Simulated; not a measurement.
# What other settings do to the phonons of Pt2SeS (built on the sites of a database entry of PtS)

Which inputs matter for the phonons of Pt2SeS (built on the sites of a database entry of PtS), and which break the run?

Main program and level: unnamed code; DFT LDA, scalar-relativistic, plane waves, PAW.

The structure was built from a prototype and need not be the compound's stable phase.

## (1) Set-up

Symmetry: P-4m2, No. 115, tetragonal system. Conventional cell: a = 3.527 Å, b = 3.527 Å, c = 6.214 Å, α = 90.00°, β = 90.00°, γ = 90.00°. Pt has 2 S at 2.31 Å and 2 Se at 2.40 Å nearest. S has 4 Pt at 2.31 Å nearest. Se has 4 Pt at 2.40 Å nearest. Farther neighbours and most contacts between anions are not listed.

## (2) Linear response at the zone centre

The cell comes from relaxations at this level that are not shown. The zone centre comes first: it holds the modes that light can see, as far as symmetry allows. The response to a homogeneous field gives the Born charges and the dielectric tensor.

input.yaml

```yaml
crystal:
  lattice:
    - [3.527125041, 0.0, 0.0]
    - [0.0, 3.527125041, 0.0]
    - [0.0, 0.0, 6.2144618652]
  atoms:
    - { symbol: Pt, position: [0.0, 0.5, 0.0109327239] }
    - { symbol: Pt, position: [0.5, 0.0, 0.4890672761] }
    - { symbol: S, position: [0.0, 0.0, 0.25] }
    - { symbol: Se, position: [0.0, 0.0, 0.75] }
kpoints:
  mp_grid: { grid: [8, 8, 6] }
hamiltonian:
  xc: lda
scf:
  occupations: { method: fixed }
output:
  eigenvalues: true
phonons:
  method: dfpt
  dielectric: true
  rigid_motions: translations
```

On the command line:

```sh
dft run input.yaml --threads 8 --pin off --max-ram 14336MiB --backend cpu --events-out ev --progress --plain --runs-dir out
```

Numbers of over 12 decimals in the logs are rounded to 6 here.

The program printed:

```text
Engine: dft, x86_64-unknown-linux-gnu
Pseudopotentials: kind: paw
Pseudopotential: Pt, paw, valence charge 18, recommended cutoff 420 eV (normal), Pt.paw
Pseudopotential: S, paw, valence charge 6, recommended cutoff 420 eV (normal), S.paw
Pseudopotential: Se, paw, valence charge 16, recommended cutoff 420 eV (normal), Se.paw
Functional definition: SPW92
  exchange = slater_x
  correlation = pw_c
Crystal: 4 atoms, lattice volume = 77.312 Å³
Basis set: ecut = 420 eV, 1513 PW (Γ), exchange–correlation on 48×48×96 points (8 copies of the dense FFT grid, shifted against one another)
Bands: 35, of which v1, the nominal top of the filled ones, is band 29 counted from 1 (28 counted from 0)
Symmetry: 8 space group operations
k-points: 196 of 384 (irreducible under 1 space group operation, time reversal used)
Non-local potential: Pt, projectors of the file, l = 0: 3, l = 1: 2, l = 2: 2, l = 3: 1
Non-local potential: S, projectors of the file, l = 0: 2, l = 1: 2, l = 2: 2
Non-local potential: Se, projectors of the file, l = 0: 2, l = 1: 2, l = 2: 3, l = 3: 1
PAW form: soft (Blöchl's): semilocal exchange-correlation on the pseudo side does not see the compensation charge
PAW frozen core: Pt, regenerated for the run's functional, and the local potential with it (the file was generated under x = pbe(κ = 0.804, μ = 0.219515), c = pbe(β = 0.066725))
PAW frozen core: S, regenerated for the run's functional, and the local potential with it (the file was generated under x = pbe(κ = 0.804, μ = 0.219515), c = pbe(β = 0.066725))
PAW frozen core: Se, regenerated for the run's functional, and the local potential with it (the file was generated under x = pbe(κ = 0.804, μ = 0.219515), c = pbe(β = 0.066725))
PAW one-centre angular grid: Pt, 590 points (default); XC on 64 Gauss nodes
PAW one-centre angular grid: S, 110 points (default); XC on 64 Gauss nodes
PAW one-centre angular grid: Se, 590 points (default); XC on 64 Gauss nodes
Initial density: superposition of atomic densities (neutral atoms: chi_scale 0, normalization atom), corrected by the library's trained network
Initial wavefunctions: pseudopotential atomic-orbital guess
Functional: x = slater, c = lda
SCF iter   1: F=—  HF=-30744.150960 eV  |F-HF|=—  |Δ(HF+E_count)|=         —  Δρ=7.42e-3  dr2=4.71e-2  ethr=1.77e-3  ⟨swp⟩=5.0  Hψ=23783  notcnv=0  defer=762
preconditioner: auto → Resta (q_TF=auto, 2.601 Å⁻¹)  ε∞=7.6  [insulator: Δε(μ)=0.274 eV  Ē_g=9.333 eV  n_scr=20 (ndim 8)  ℏωp=23.9 eV  f_vac=0.031  ε∞_Penn≈7.6]
SCF iter   2: F=—  HF=-30744.142403 eV  |F-HF|=—  |Δ(HF+E_count)|=   8.56e-3  Δρ=3.49e-3  dr2=7.33e-3  ethr=8.13e-5  ⟨swp⟩=2.1  Hψ=9075  notcnv=0  defer=782
SCF iter   3: F=—  HF=-30744.140802 eV  |F-HF|=—  |Δ(HF+E_count)|=   1.60e-3  Δρ=1.08e-3  dr2=9.19e-4  ethr=1.26e-5  ⟨swp⟩=2.8  Hψ=10643  notcnv=0  defer=783
SCF iter   4: F=—  HF=-30744.140622 eV  |F-HF|=—  |Δ(HF+E_count)|=   1.80e-4  Δρ=3.16e-4  dr2=1.38e-4  ethr=1.59e-6  ⟨swp⟩=2.4  Hψ=10522  notcnv=0  defer=714
SCF iter   5: F=—  HF=-30744.140598 eV  |F-HF|=—  |Δ(HF+E_count)|=   2.45e-5  Δρ=1.21e-4  dr2=1.29e-5  ethr=2.38e-7  ⟨swp⟩=2.0  Hψ=10674  notcnv=0  defer=302
SCF iter   6: F=—  HF=-30744.140594 eV  |F-HF|=—  |Δ(HF+E_count)|=   3.12e-6  Δρ=3.83e-5  dr2=1.43e-6  ethr=2.22e-8  ⟨swp⟩=2.0  Hψ=10674  notcnv=0  defer=302
SCF iter   7: F=—  HF=-30744.140586 eV  |F-HF|=—  |Δ(HF+E_count)|=   8.42e-6  Δρ=1.27e-5  dr2=9.11e-8  ethr=2.46e-9  ⟨swp⟩=2.0  Hψ=10670  notcnv=0  defer=302
SCF iter   8: F=—  HF=-30744.140586 eV  |F-HF|=—  |Δ(HF+E_count)|=   6.24e-9  Δρ=2.37e-6  dr2=5.35e-9  ethr=1.57e-10  ⟨swp⟩=2.3  Hψ=10664  notcnv=0  defer=302
SCF iter   9: F=—  HF=-30744.140586 eV  |F-HF|=—  |Δ(HF+E_count)|=  5.53e-10  Δρ=5.89e-7  dr2=4.46e-10  ethr=9.22e-12  ⟨swp⟩=2.0  Hψ=8039  notcnv=0  defer=302
SCF iter  10: F=-30744.140586 eV  HF=-30744.140586 eV  |F-HF|=7.28e-12  |Δ(HF+E_count)|=  3.64e-12  Δρ=1.59e-7  dr2=2.77e-11  ethr=1.00e-12  ⟨swp⟩=11.2  Hψ=38040  notcnv=0
SCF 1 converged in 10 iterations: F = -30744.140586 eV  dr2 = 2.77e-11
  greatest PAW one-centre occupation: 1.000 electrons in one spin orbital (limit 2), on the Se atom at site 3 (counted from 0), in its partial waves of l = 2
NSCF: frozen V_eff on 53 k-points
DFPT response loops at Γ: preconditioner auto → Resta (q_TF=auto, 2.601 Å⁻¹)  ε∞=14.8 (no band partly filled); β = 1.00, the filter's whole step (`scf.mixing.beta` (0.50) is not read by the response loops at its default; to damp them type it under 1.00, their step now; it binds the ground state too); Broyden in place of MSR1
── the response to a field inside a basis, on 16×16×10 k-points: an SCF that follows is theirs, and a resumed run solves both again ──
Bands: 30, of which v1, the nominal top of the filled ones, is band 29 counted from 1 (28 counted from 0)
k-points: 180 of 2560 (time reversal used)
Initial density: handed on by an earlier stage of this run
Initial wavefunctions: pseudopotential atomic-orbital guess (no wavefunctions were taken with the density)
Eigensolver: Dense (180 Hₖ)
SCF iter   1: F=—  HF=-30744.117243 eV  |F-HF|=—  |Δ(HF+E_count)|=         —  Δρ=2.63e-4  dr2=1.36e-5  ethr=1.00e-1
preconditioner: auto → Resta (q_TF=auto, 2.601 Å⁻¹)  ε∞=15.3  [insulator: Δε(μ)=0.343 eV  Ē_g=6.309 eV  n_scr=20 (ndim 8)  ℏωp=23.9 eV  f_vac=0.023  ε∞_Penn≈15.3]
SCF iter   2: F=—  HF=-30744.117242 eV  |F-HF|=—  |Δ(HF+E_count)|=   1.17e-6  Δρ=1.38e-4  dr2=3.78e-6  ethr=2.34e-8
SCF iter   3: F=—  HF=-30744.117242 eV  |F-HF|=—  |Δ(HF+E_count)|=   3.15e-7  Δρ=3.16e-5  dr2=3.53e-7  ethr=6.52e-9
SCF iter   4: F=-30744.117242 eV  HF=-30744.117242 eV  |F-HF|=2.04e-8  |Δ(HF+E_count)|=   1.63e-8  Δρ=7.03e-6  dr2=5.16e-8  ethr=6.09e-10
SCF 1 converged in 4 iterations: F = -30744.117242 eV  dr2 = 5.16e-8
DFPT response loops at Γ: preconditioner auto → Resta (q_TF=auto, 2.601 Å⁻¹)  ε∞=13.2 (no band partly filled); β = 1.00, the filter's whole step (`scf.mixing.beta` (0.50) is not read by the response loops at its default; to damp them type it under 1.00, their step now; it binds the ground state too); Broyden in place of MSR1
WARN: field response: inside a basis, on 16×16×10 points, no mesh in reach settles it: take ε∞, Z* and everything formed from them with what they may err, as stated (eps_inf_uncertainty, zstar_uncertainty_e), and compare with field_mesh: kpoints on a denser kpoints.mp_grid
WARN: field response: ε∞ stands inside a basis, on 16×16×10 points; the force constants stand on the 8×8×6 k-mesh, whose period is 9.38 times the interband length at k = (-0.5000, -0.5000, 0.0000), direct gap 0.272 eV, under 14: take them and everything formed from them as unconverged, and compare with a denser kpoints.mp_grid
SCF converged after 10 iterations
Free energy (F): -30744.140586 eV
Harris-Foulkes:  -30744.140586 eV  (|F-HF|=7.28e-12)
Internal energy: -30744.140586 eV  (E = F + TS)
E sigma→0 (E₀):  -30744.140586 eV
Fermi energy:    12.556466 eV
--- Per-component energies (eV) ---
  E_band       = -925.776466
  E_kinetic    = 1510.050230
  E_local      = -7119.364269  (includes V_loc(G=0)·N_el)
  E_nonlocal   = -144.247840
  E_hartree    = 3004.071474
  E_xc         = -722.144094
  E_vxc        = -793.797641  (∫ρ·V_xc dr)
  E_paw        = -20753.743083  (= ΣΔE_a)
  E_vpaw       = -386.559490  (= ΣTr[D̂ρ^β])
  E_aug_tail   = -0.000275  (compensation charges beyond the density's cutoff)
  E_ewald      = -6522.061027
  E_core_change = 3.298299  (= ΣΔE_core)
  E_smearing   = -0.000000  (= −TS)
  E_closure    = 0.000000  (closes the sum)
  Σ components = -30744.140586   (vs F -30744.140586, Δ=0.00e0)
--- Band table (eV; the first three rows and the last of 196) ---
  k-point 0: bands = [... 25 lower, 10.5099, 10.5166, 10.7778, 11.6238, 16.0258, 16.2791, 16.2791, 17.7187, ... 2 higher]
  k-point 1: bands = [... 25 lower, 10.7620, 11.1259, 11.1259, 11.3381, 15.7924, 15.7924, 16.4893, 17.8699, ... 2 higher]
  k-point 2: bands = [... 25 lower, 10.7225, 10.8819, 11.9566, 11.9566, 14.8544, 14.8544, 17.4262, 18.2024, ... 2 higher]
  k-point 195: bands = [... 25 lower, 11.6100, 11.6100, 12.3648, 12.3648, 13.7912, 14.7959, 15.6165, 15.9005, ... 2 higher]
--- Phonons (Γ-DFPT): 7 representative perturbations + reference, on 196 of 384 k-points (Σ response iterations 22) ---
  k mesh reduced under 1 symmetry operation, with k and −k counted as one. Each operation leaves every solved perturbation unchanged. A smaller set is not considered because the run solves the response to a homogeneous field
  ASR residual: 8.196e-5 → 0.000e0 eV/Å²; symmetrization residual: 8.877e-6 eV/Å²
  ASR residual per site (eV/Å²): 8.20e-5 8.20e-5 3.28e-5 1.26e-5
  Γ frequencies (cm⁻¹): 0.00 0.00 0.00 99.72 99.72 166.64 233.47 233.47 292.33 370.45 370.45 442.69
  ε∞ (high-frequency dielectric tensor):
       13.780449     0.000000     0.000000
        0.000000    13.780449     0.000000
        0.000000     0.000000    21.670596
  ε⁰ (static dielectric tensor: ions relaxed, cell fixed):
       15.992220     0.000000    -0.000000
        0.000000    15.992220    -0.000000
       -0.000000    -0.000000    21.982903
  ε⁰ − ε∞ (ionic part):
        2.211771     0.000000    -0.000000
        0.000000     2.211771    -0.000000
       -0.000000    -0.000000     0.312307
  softest optical mode at Γ: 99.72 cm⁻¹; the repairs (sum rule, projections) moved no ω² at Γ by more than (1.09 cm⁻¹)²
  Born effective charges Z* (e; rows j = field, columns β = displacement):
    site 0:
        -2.28276    0.00000    0.00000
         0.00000    0.35455    0.00000
        -0.00000    0.00000   -1.04773
    site 1:
         0.35455    0.00000   -0.00000
         0.00000   -2.28276    0.00000
        -0.00000    0.00000   -1.04773
    site 2:
         0.77180    0.00000    0.00000
         0.00000    0.77180    0.00000
         0.00000    0.00000    1.25464
    site 3:
         1.15641    0.00000    0.00000
         0.00000    1.15641    0.00000
        -0.00000    0.00000    0.84081
  Z* charge neutrality: 3.736e-3 e pre-enforcement
  solved inside a basis spanned on kpoints, on 16×16×10 k-points, which do not settle them: ε∞ is read to err by 3.1e-1, Z* by 3.6e-2 e (field_mesh: kpoints solves on kpoints); Z* is corrected for what the basis lacks
  optical modes at Γ without the LO–TO term, one row a degenerate level:
      ω (cm⁻¹)  modes    IR ((D/Å)²/amu)
         99.72      2             1.4704
        166.64      1             0.0000
        233.47      2             0.1843
        292.33      1             0.4791
        370.45      2             1.2462
        442.69      1             1.1199
  optical modes at Γ + LO–TO along q̂ = [1.0000, 0.0000, 0.0000]:
      ω (cm⁻¹)  modes    IR ((D/Å)²/amu)
         99.72      1             0.7352
        106.75      1             0.7146
        166.64      1             0.0000
        233.47      1             0.0921
        233.87      1             0.0955
        292.33      1             0.4791
        370.45      1             0.6231
        372.16      1             0.6404
        442.69      1             1.1199
  optical modes at Γ + LO–TO along q̂ = [0.0000, 1.0000, 0.0000]:
      ω (cm⁻¹)  modes    IR ((D/Å)²/amu)
         99.72      1             0.7352
        106.75      1             0.7146
        166.64      1             0.0000
        233.47      1             0.0921
        233.87      1             0.0955
        292.33      1             0.4791
        370.45      1             0.6231
        372.16      1             0.6404
        442.69      1             1.1199
  optical modes at Γ + LO–TO along q̂ = [0.0000, 0.0000, 1.0000]:
      ω (cm⁻¹)  modes    IR ((D/Å)²/amu)
         99.72      2             1.4704
        166.64      1             0.0000
        233.47      2             0.1843
        293.35      1             0.4668
        370.45      2             1.2462
        444.30      1             1.1321
```

Run time: 65 s. Hardware: 8 threads of Intel Xeon Platinum 8488C (Sapphire Rapids), shared host; peak memory 2.3 GiB.

The column dr2 measures how far the density is from self-consistency, as an energy; F and HF (Harris–Foulkes) agree once it is small.

This step gave:

```yaml
gap_on_the_k_mesh: 0.2723 eV
volume_per_atom: 19.33 Å³
sum_rule_residual_before_enforcement: 8.20e-5 eV/Å²
miss_of_the_charge_sum_rule: 0.003736 e
estimated_error_of_the_dielectric_tensor: 0.3109
estimated_error_of_the_born_charges: 0.03587 e
point_group: -42m
highest_optical_mode_at_the_zone_centre_no_lo_to_term: 442.7 cm⁻¹
lowest_optical_zone_centre_mode: 99.72 cm⁻¹
mean_high_frequency_dielectric_constant: 16.41
largest_born_charge_third_of_the_trace: 1.051 e
mean_static_dielectric_constant: 17.99
top_of_the_zone_centre_spectrum_with_the_field: 444.3 cm⁻¹
```

Without the LO-TO term. Patterns of degenerate modes are one choice out of their space. Modes at Γ, with each element's share of the kinetic energy:

| mode | frequency (cm⁻¹) | symmetry | Pt % | S % | Se % |
| --- | --- | --- | --- | --- | --- |
| 1 | 0.0 | acoustic | 78 | 6 | 16 |
| 2 | 0.0 | acoustic | 78 | 6 | 16 |
| 3 | 0.0 | acoustic | 78 | 6 | 16 |
| 4 | 99.7 | E | 95 | 1 | 4 |
| 5 | 99.7 | E | 95 | 1 | 4 |
| 6 | 166.6 | A1 | 100 | 0 | 0 |
| 7 | 233.5 | E | 11 | 14 | 74 |
| 8 | 233.5 | E | 11 | 14 | 74 |
| 9 | 292.3 | B2 | 18 | 0 | 82 |
| 10 | 370.4 | E | 16 | 79 | 6 |
| 11 | 370.4 | E | 16 | 79 | 6 |
| 12 | 442.7 | B2 | 4 | 93 | 3 |

Displacements in mode 5 (99.7 cm⁻¹), the largest set to 1:
```
Pt1 -0.04 -0.79  0.00
Pt2  0.03  1.00  0.00
S3   0.01 -0.26  0.00
Se4  0.02 -0.43  0.00
```

Displacements in mode 6 (166.6 cm⁻¹), the largest set to 1:
```
Pt1  0.00  0.00 -1.00
Pt2  0.00  0.00  1.00
S3   0.00  0.00  0.00
Se4  0.00  0.00  0.00
```

Before it was imposed, the acoustic sum rule was missed by 8.2e-5 eV/Å² and the charge sum rule by 0.0037 e. Small misses are needed for a sound result but don't prove that mesh and cutoff are converged. The lowest optical mode is real, 99.7 cm⁻¹.

The log warns of the k mesh: “the force constants stand on the 8×8×6 k-mesh, whose period is 9.38 times the interband length at k = (-0.5000, -0.5000, 0.0000), direct gap 0.272 eV, under 14: take them and everything formed from them as unconverged”.

[end of part 1 of 3]

[Logs are printed without paths, hosts, clocks, repeated set-up lines and the standing remarks that a program may print on its own settings, such as how far it seeks lower states.]

[Hosts, paths, dates, database ids (printed as entryN), source tags and the programs' standing remarks are cut or masked in the printed files.]
